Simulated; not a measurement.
# Thickness series of a Hf/Li2O/Hf junction, part 2 of 3

How fast does the current through Hf/Li2O/Hf fall with each added layer? Both electrodes are Hf hcp(0001); the barrier is Li2O fluorite(111) (whole trilayers). In the first transport cell, after relaxation, the nearest pair of electrode and barrier is Hf–Li at 3.46 Å, at a slant, at the lower face and Hf–Li at 3.69 Å, at a slant, at the upper one. All share a net of side 3.2 Å, which strains the lower electrode by +0.0 % and the barrier by -2.3 %, against typed lattice constants near PBE's. The first steps treat the bulk electrodes alone.

PBE DFT, plane waves, PAW files (the session's first sound run).

So far, transmission at the Fermi level (a spin, zone mean): step 4 (transmission over a wide range of energy) 0.00889.

### Step 5. Conductance on a fine mesh, atomic planes in the barrier 6, gap between the electrodes 10.22 Å

System of this step: Hf/Li2O/Hf. The cell holds 28 atoms: 22 Hf, 4 Li and 2 O. Its edges and angles: a = 3.200 Å, b = 3.200 Å, c = 74.692 Å, α = 90.0°, β = 90.0°, γ = 120.0°. Regions: left electrode, 11 atoms (11 Hf); barrier, 6 atoms (4 Li and 2 O); right electrode, 11 atoms (11 Hf). Vacuum lies along c.

The conductance needs T(E) within ten thermal energies of the Fermi level, on steps under 1.5 kT, and a finer mesh (30×30), since the current can rest on few wavevectors.

Contents of input.yaml:

```yaml
crystal:
  lattice:
    - [3.2, 0.0, 0.0]
    - [-1.6, 2.7712812921, 0.0]
    - [0.0, 0.0, 74.6915357029]
  atoms:
    - { symbol: Hf, position: [0.33333333, 0.66666667, 0.0937187853] }
    - { symbol: Hf, position: [0.0, 0.0, 0.1277158047] }
    - { symbol: Hf, position: [0.33333333, 0.66666667, 0.1617128241] }
    - { symbol: Hf, position: [0.0, 0.0, 0.1957098435] }
    - { symbol: Hf, position: [0.33333333, 0.66666667, 0.229706863] }
    - { symbol: Hf, position: [0.0, 0.0, 0.2637038824] }
    - { symbol: Hf, position: [0.33333333, 0.66666667, 0.2977009018] }
    - { symbol: Hf, position: [0.0, 0.0, 0.3316979212] }
[... 16 atom lines left out ...]
    - { symbol: Hf, position: [0.66666667, 0.33333333, 0.8042901565] }
    - { symbol: Hf, position: [0.0, 0.0, 0.8382871759] }
    - { symbol: Hf, position: [0.66666667, 0.33333333, 0.8722841953] }
    - { symbol: Hf, position: [0.0, 0.0, 0.9062812147] }
kpoints:
  mp_grid: { grid: [12, 12, 1] }
scf:
  occupations: { method: fermi_dirac, width: 0.1 }
  max_iter: 150
hamiltonian:
  xc: pbe
output:
  transmission:
    kmesh: [30, 30]
    e_range: [-0.26, 0.27]
    de: 0.0375
    leads: [[4, 6], [22, 24]]
```

On the command line:

```console
$ dft run input.yaml --threads 4 --pin off --max-ram 10240MiB --backend cpu --events-out ev --progress --plain --runs-dir out
```

Wall time 9.5 min (4 threads of Arm Neoverse V1, shared host); peak memory 6 GiB; 35 min of CPU time.

Numbers from this step:

One spin. The transmission, zone mean by energy, zero at the Fermi level:

```csv
energy (eV),"transmission, zone mean"
-0.260,0.0502
-0.223,0.0426
-0.185,0.0482
-0.147,0.0433
-0.110,0.0483
-0.072,0.0416
-0.035,0.0435
0.003,0.0398
0.040,0.0431
0.077,0.0387
0.115,0.0495
0.152,0.0306
0.190,0.0316
0.228,0.0277
0.265,0.0261
```

One spin. The open channels, zone mean, lower lead = upper lead by energy, zero at the Fermi level:

```csv
energy (eV),"open channels, zone mean, lower lead = upper lead"
-0.260,0.513
-0.223,0.52
-0.185,0.618
-0.147,0.618
-0.110,0.644
-0.072,0.624
-0.035,0.64
0.003,0.673
0.040,0.68
0.077,0.707
0.115,0.72
0.152,0.792
0.190,0.887
0.228,0.967
0.265,1.04
```

Transmission over k1 and k2. At 0.0025 eV from the Fermi level; zeros and values more than six decades under the largest are shown at that floor.

log10 of the mean of each cell; the least values stand at a floor. Values, 12 rows by 16 columns:
```
-6.1 -6.1 -6.1 -4.9 -4.4 -4.8 -6.1 -6.1 -6.1 -6.1 -3.2 -2.7 -2.9 -2.7 -3.0 -3.8
-3.7 -6.1 -6.1 -6.1 -6.1 -6.1 -6.1 -6.1 -6.1 -6.1 -3.2 -2.8 -3.3 -3.5 -3.4 -2.7
-3.3 -5.3 -6.1 -6.1 -6.1 -6.1 -6.1 -6.1 -6.1 -6.1 -6.1 -3.2 -2.9 -3.1 -3.3 -2.8
-3.2 -5.3 -6.1 -6.1 -2.2 -1.2 -1.1 -1.2 -1.4 -2.7 -6.1 -5.2 -3.6 -2.8 -2.9 -2.6
-6.1 -6.1 -6.1 -6.1 -1.6 -1.0 -0.5 -0.3 -0.5 -1.0 -1.7 -6.1 -6.1 -6.1 -6.1 -6.1
-6.1 -6.1 -6.1 -6.1 -1.9 -1.1 -0.4 -0.1 -0.1 -0.3 -1.0 -1.8 -6.1 -6.1 -6.1 -6.1
-6.1 -6.1 -6.1 -6.1 -6.1 -1.5 -0.9 -0.3 -0.1 -0.2 -0.6 -1.2 -6.1 -6.1 -6.1 -6.1
-3.1 -3.2 -3.1 -4.1 -6.1 -6.1 -1.7 -1.1 -0.7 -0.6 -1.0 -1.1 -6.1 -6.1 -6.1 -6.1
-2.8 -3.0 -3.0 -2.8 -3.6 -5.1 -6.1 -6.1 -1.8 -1.3 -1.3 -2.2 -6.1 -6.1 -6.1 -4.2
-2.8 -2.9 -3.4 -3.1 -2.8 -3.1 -6.1 -6.1 -6.1 -6.1 -6.1 -6.1 -6.1 -6.1 -6.1 -4.9
-3.3 -3.1 -3.3 -3.1 -3.2 -2.9 -6.1 -6.1 -6.1 -6.1 -6.1 -6.1 -6.1 -6.1 -6.1 -6.1
-6.1 -3.9 -2.8 -2.8 -2.8 -2.8 -6.1 -6.1 -6.1 -6.1 -3.9 -3.3 -3.5 -3.4 -6.1 -6.1
```
Columns: k1 (b1) from -0.5 to 0.467; rows upwards: k2 (b2) from -0.5 to 0.467.

G = 3.7e13 S/m² (1/G = 0.0273 Ω µm²). The largest error estimate is 40 %, from the leads' potential steps. In the worse lead the potential repeats within 32 meV, which the program flags as too much for a lead, so G carries that doubt. By hand, Landauer's formula with T at one energy: G = (e²/h) ΣT / A = 3.874e-5 S × 0.0797 / 8.868 Å² = 3.5e13 S/m², with T summed over both spins. The printed value averages T over the Fermi window and is 1.1 times this.

### Step 6. Conductance, 31 atoms

System of this step: Hf/Li2O/Hf. The cell holds 31 atoms: 22 Hf, 6 Li and 3 O. Its edges and angles: a = 3.200 Å, b = 3.200 Å, c = 77.411 Å, α = 90.0°, β = 90.0°, γ = 120.0°. Regions: left electrode, 11 atoms (11 Hf); barrier, 9 atoms (6 Li and 3 O); right electrode, 11 atoms (11 Hf). Vacuum lies along c.

Barrier layers are added or taken out in the middle, and the relaxed faces stay.

Contents of input.yaml:

```yaml
crystal:
  lattice:
    - [3.2, 0.0, 0.0]
    - [-1.6, 2.7712812921, 0.0]
    - [0.0, 0.0, 77.4106077369]
  atoms:
    - { symbol: Hf, position: [0.33333333, 0.66666667, 0.0904268834] }
    - { symbol: Hf, position: [0.0, 0.0, 0.1232297468] }
    - { symbol: Hf, position: [0.33333333, 0.66666667, 0.1560326101] }
    - { symbol: Hf, position: [0.0, 0.0, 0.1888354735] }
    - { symbol: Hf, position: [0.33333333, 0.66666667, 0.2216383369] }
    - { symbol: Hf, position: [0.0, 0.0, 0.2544412003] }
    - { symbol: Hf, position: [0.33333333, 0.66666667, 0.2872440636] }
    - { symbol: Hf, position: [0.0, 0.0, 0.320046927] }
[... 19 atom lines left out ...]
    - { symbol: Hf, position: [0.0, 0.0, 0.8111645265] }
    - { symbol: Hf, position: [0.33333333, 0.66666667, 0.8439673899] }
    - { symbol: Hf, position: [0.0, 0.0, 0.8767702532] }
    - { symbol: Hf, position: [0.33333333, 0.66666667, 0.9095731166] }
kpoints:
  mp_grid: { grid: [12, 12, 1] }
scf:
  occupations: { method: fermi_dirac, width: 0.1 }
  max_iter: 150
hamiltonian:
  xc: pbe
output:
  transmission:
    kmesh: [30, 30]
    e_range: [-0.26, 0.27]
    de: 0.0375
    leads: [[4, 6], [25, 27]]
```

Elapsed: 11 min, on 4 threads; peak memory 6.2 GiB; 42 min of CPU time.

Numbers from this step:

One spin. Transmission, zone mean against energy, zero at the Fermi level:

```csv
energy (eV),"transmission, zone mean"
-0.260,0.0134
-0.223,0.0147
-0.185,0.0146
-0.147,0.0189
-0.110,0.0139
-0.072,0.0158
-0.035,0.0132
0.003,0.0119
0.040,0.0116
0.077,0.0120
0.115,0.00665
0.152,0.00719
0.190,0.00563
0.228,0.00486
0.265,0.00682
```

One spin. Table of open channels, zone mean by energy, zero at the Fermi level:

```csv
energy (eV),lower lead,upper lead
-0.260,0.513,0.513
-0.223,0.533,0.52
-0.185,0.618,0.618
-0.147,0.618,0.618
-0.110,0.644,0.644
-0.072,0.624,0.624
-0.035,0.64,0.64
0.003,0.673,0.673
0.040,0.68,0.68
0.077,0.707,0.707
0.115,0.72,0.72
0.152,0.792,0.792
0.190,0.873,0.887
0.228,0.967,0.967
0.265,1.04,1.04
```

Transmission over k1 and k2. At 0.0025 eV from the Fermi level; zeros and values more than six decades under the largest are shown at that floor.

log10 of the mean of each cell; the least values stand at a floor. Values, 12 rows by 16 columns:
```
-6.3 -6.3 -6.3 -6.3 -6.0 -6.3 -6.3 -6.3 -6.3 -6.3 -5.0 -4.5 -4.4 -4.3 -4.8 -6.0
-5.3 -6.3 -6.3 -6.3 -6.3 -6.3 -6.3 -6.3 -6.3 -6.3 -4.9 -4.6 -4.6 -4.4 -4.9 -4.4
-5.1 -6.3 -6.3 -6.3 -6.3 -6.3 -6.3 -6.3 -6.3 -6.3 -6.3 -5.1 -4.4 -4.3 -4.3 -4.5
-5.0 -6.3 -6.3 -6.3 -3.2 -2.0 -1.7 -1.6 -2.4 -3.6 -6.3 -6.3 -5.4 -4.5 -4.8 -4.4
-6.3 -6.3 -6.3 -6.3 -2.5 -1.5 -1.2 -0.9 -1.1 -1.7 -2.6 -6.3 -6.3 -6.3 -6.3 -6.3
-6.3 -6.3 -6.3 -6.3 -2.9 -1.6 -1.1 -0.5 -0.4 -0.9 -1.5 -2.8 -6.3 -6.3 -6.3 -6.3
-6.3 -6.3 -6.3 -6.3 -6.3 -2.1 -1.5 -0.9 -0.5 -0.7 -1.3 -1.8 -6.3 -6.3 -6.3 -6.3
-4.8 -5.2 -4.8 -5.7 -6.3 -6.3 -2.6 -1.6 -1.3 -1.4 -1.4 -1.8 -6.3 -6.3 -6.3 -6.3
-4.6 -4.7 -4.7 -4.6 -5.5 -6.3 -6.3 -6.3 -2.8 -2.2 -2.3 -3.2 -6.3 -6.3 -6.3 -5.9
-4.6 -4.2 -4.5 -4.2 -4.5 -4.8 -6.3 -6.3 -6.3 -6.3 -6.3 -6.3 -6.3 -6.3 -6.3 -6.3
-4.9 -5.1 -4.9 -4.2 -4.9 -4.7 -6.3 -6.3 -6.3 -6.3 -6.3 -6.3 -6.3 -6.3 -6.3 -6.3
-6.3 -6.1 -4.5 -4.6 -4.6 -4.5 -6.3 -6.3 -6.3 -6.3 -5.5 -5.1 -5.3 -5.1 -6.3 -6.3
```
Columns: k1 (b1) from -0.5 to 0.467; rows upwards: k2 (b2) from -0.5 to 0.467.

G = 1.1e13 S/m² (1/G = 0.0913 Ω µm²), 0.30 times the step before of this kind. The largest error estimate is 98 %, from the leads' potential steps. In the worse lead the potential repeats within 87 meV, which the program flags as too much for a lead, so G carries that doubt.

### Step 7. Conductance, atomic planes in the barrier 12, gap between the electrodes 15.66 Å

System of this step: Hf/Li2O/Hf. The cell holds 34 atoms: 22 Hf, 8 Li and 4 O. Cell: a = 3.200 Å, b = 3.200 Å, c = 80.130 Å, α = 90.0°, β = 90.0°, γ = 120.0°. Regions: left electrode, 11 atoms (11 Hf); barrier, 12 atoms (8 Li and 4 O); right electrode, 11 atoms (11 Hf). Vacuum lies along c.

Contents of input.yaml:

```yaml
crystal:
  lattice:
    - [3.2, 0.0, 0.0]
    - [-1.6, 2.7712812921, 0.0]
    - [0.0, 0.0, 80.129679771]
  atoms:
    - { symbol: Hf, position: [0.33333333, 0.66666667, 0.0873583923] }
    - { symbol: Hf, position: [0.0, 0.0, 0.1190481432] }
    - { symbol: Hf, position: [0.33333333, 0.66666667, 0.150737894] }
    - { symbol: Hf, position: [0.0, 0.0, 0.1824276449] }
    - { symbol: Hf, position: [0.33333333, 0.66666667, 0.2141173958] }
    - { symbol: Hf, position: [0.0, 0.0, 0.2458071466] }
    - { symbol: Hf, position: [0.33333333, 0.66666667, 0.2774968975] }
    - { symbol: Hf, position: [0.0, 0.0, 0.3091866484] }
[... 22 atom lines left out ...]
    - { symbol: Hf, position: [0.33333333, 0.66666667, 0.8175723551] }
    - { symbol: Hf, position: [0.66666667, 0.33333333, 0.849262106] }
    - { symbol: Hf, position: [0.33333333, 0.66666667, 0.8809518568] }
    - { symbol: Hf, position: [0.66666667, 0.33333333, 0.9126416077] }
kpoints:
  mp_grid: { grid: [12, 12, 1] }
scf:
  occupations: { method: fermi_dirac, width: 0.1 }
  max_iter: 150
hamiltonian:
  xc: pbe
output:
  transmission:
    kmesh: [30, 30]
    e_range: [-0.26, 0.27]
    de: 0.0375
    leads: [[4, 6], [28, 30]]
```

Run time: 13 min. Hardware: 4 threads; peak memory 6.4 GiB.

One spin. Transmission, zone mean against energy, zero at the Fermi level:

```csv
energy (eV),"transmission, zone mean"
-0.260,0.00264
-0.223,0.00270
-0.185,0.00338
-0.147,0.00458
-0.110,0.00279
-0.072,0.00368
-0.035,0.00289
0.003,0.00234
0.040,0.00184
0.077,0.00220
0.115,0.00106
0.152,0.00185
0.190,8.4e-4
0.228,7.1e-4
0.265,8.0e-4
```

G = 2.2e12 S/m² (1/G = 0.464 Ω µm²), 0.20 times the step before of this kind. The largest error estimate is 68 %, from the leads' potential steps. In the worse lead the potential repeats within 32 meV, which the program flags as too much for a lead, so G carries that doubt.

### Step 8. Conductance, atomic planes in the barrier 15, gap between the electrodes 18.38 Å

System of this step: Hf/Li2O/Hf. The cell holds 37 atoms: 22 Hf, 10 Li and 5 O. Cell: a = 3.200 Å, b = 3.200 Å, c = 82.849 Å, α = 90.0°, β = 90.0°, γ = 120.0°. Regions: left electrode, 11 atoms (11 Hf); barrier, 15 atoms (10 Li and 5 O); right electrode, 11 atoms (11 Hf). Vacuum lies along c.

Contents of input.yaml:

```yaml
crystal:
  lattice:
    - [3.2, 0.0, 0.0]
    - [-1.6, 2.7712812921, 0.0]
    - [0.0, 0.0, 82.848751805]
  atoms:
    - { symbol: Hf, position: [0.33333333, 0.66666667, 0.0844913152] }
    - { symbol: Hf, position: [0.0, 0.0, 0.1151410176] }
    - { symbol: Hf, position: [0.33333333, 0.66666667, 0.14579072] }
    - { symbol: Hf, position: [0.0, 0.0, 0.1764404224] }
    - { symbol: Hf, position: [0.33333333, 0.66666667, 0.2070901249] }
    - { symbol: Hf, position: [0.0, 0.0, 0.2377398273] }
    - { symbol: Hf, position: [0.33333333, 0.66666667, 0.2683895297] }
    - { symbol: Hf, position: [0.0, 0.0, 0.2990392321] }
[... 25 atom lines left out ...]
    - { symbol: Hf, position: [0.66666667, 0.33333333, 0.8235595776] }
    - { symbol: Hf, position: [0.0, 0.0, 0.85420928] }
    - { symbol: Hf, position: [0.66666667, 0.33333333, 0.8848589824] }
    - { symbol: Hf, position: [0.0, 0.0, 0.9155086848] }
kpoints:
  mp_grid: { grid: [12, 12, 1] }
scf:
  occupations: { method: fermi_dirac, width: 0.1 }
  max_iter: 150
hamiltonian:
  xc: pbe
output:
  transmission:
    kmesh: [30, 30]
    e_range: [-0.26, 0.27]
    de: 0.0375
    leads: [[4, 6], [31, 33]]
```

It took 14 min on 4 threads; peak memory 6.8 GiB.

One spin. Table of transmission, zone mean by energy, zero at the Fermi level:

```csv
energy (eV),"transmission, zone mean"
-0.260,4.6e-4
-0.223,4.3e-4
-0.185,6.3e-4
-0.147,8.5e-4
-0.110,4.9e-4
-0.072,7.1e-4
-0.035,5.2e-4
0.003,3.9e-4
0.040,2.8e-4
0.077,3.1e-4
0.115,1.6e-4
0.152,2.1e-4
0.190,1.2e-4
0.228,9.8e-5
0.265,1.0e-4
```

G = 3.6e11 S/m² (1/G = 2.76 Ω µm²), 0.17 times the step before of this kind. The largest error estimate is 78 %, from the leads' potential steps. In the worse lead the potential repeats within 32 meV, which the program flags as too much for a lead, so G carries that doubt.

### Step 9. Comparing the runs

Times are for 4 threads of Arm Neoverse V1, shared host. Results by setting:

```csv
no.,gap between the electrodes (Å),junction conductance (S/m²),resistance-area product beyond the leads (Ω um²),time,memory (GiB)
1,10.22,3.67e13,0.02554,9.5 min,6.0
2,12.94,1.10e13,0.08958,11 min,6.2
3,15.66,2.15e12,0.4624,13 min,6.4
4,18.38,3.62e11,2.760,14 min,6.8
```

The runs together. The transmission, zone mean by energy, zero at the Fermi level:

```csv
energy (eV),10.22,12.94,15.66,18.38
-0.260,0.0502,0.0134,0.00264,4.6e-4
-0.223,0.0426,0.0147,0.00270,4.3e-4
-0.185,0.0482,0.0146,0.00338,6.3e-4
-0.147,0.0433,0.0189,0.00458,8.5e-4
-0.110,0.0483,0.0139,0.00279,4.9e-4
-0.072,0.0416,0.0158,0.00368,7.1e-4
-0.035,0.0435,0.0132,0.00289,5.2e-4
0.003,0.0398,0.0119,0.00234,3.9e-4
0.040,0.0431,0.0116,0.00184,2.8e-4
0.077,0.0387,0.0120,0.00220,3.1e-4
0.115,0.0495,0.00665,0.00106,1.6e-4
0.152,0.0306,0.00719,0.00185,2.1e-4
0.190,0.0316,0.00563,8.4e-4,1.2e-4
0.228,0.0277,0.00486,7.1e-4,9.8e-5
0.265,0.0261,0.00682,8.0e-4,1.0e-4
```

### Step 10. Decay with thickness

This step: Fit of the logarithm of the conductance against the barrier's thickness, from PBE DFT, plane waves, PAW files.

No new run: the logarithm is fitted against the thickness.

Numbers from this step:

* decay constant of the conductance: 0.57 Å⁻¹
* r.m.s. misfit of ln G: 0.15

From the end points alone, β = ln(3.67e+13 / 3.62e+11) / 8.16 Å = 4.62 / 8.16 Å = 0.57 Å⁻¹. One end point carries an error estimate of 78 %; a factor of 1.8 on it would move β by 0.07 Å⁻¹.

(Continued in part 3 of 3.)

[Logs are printed without paths, hosts, clocks, repeated set-up lines and the standing remarks that a program may print on its own settings, such as how far it seeks lower states.]

[Hosts, paths, dates, database ids (printed as entryN), source tags and the programs' standing remarks are cut or masked in the printed files.]
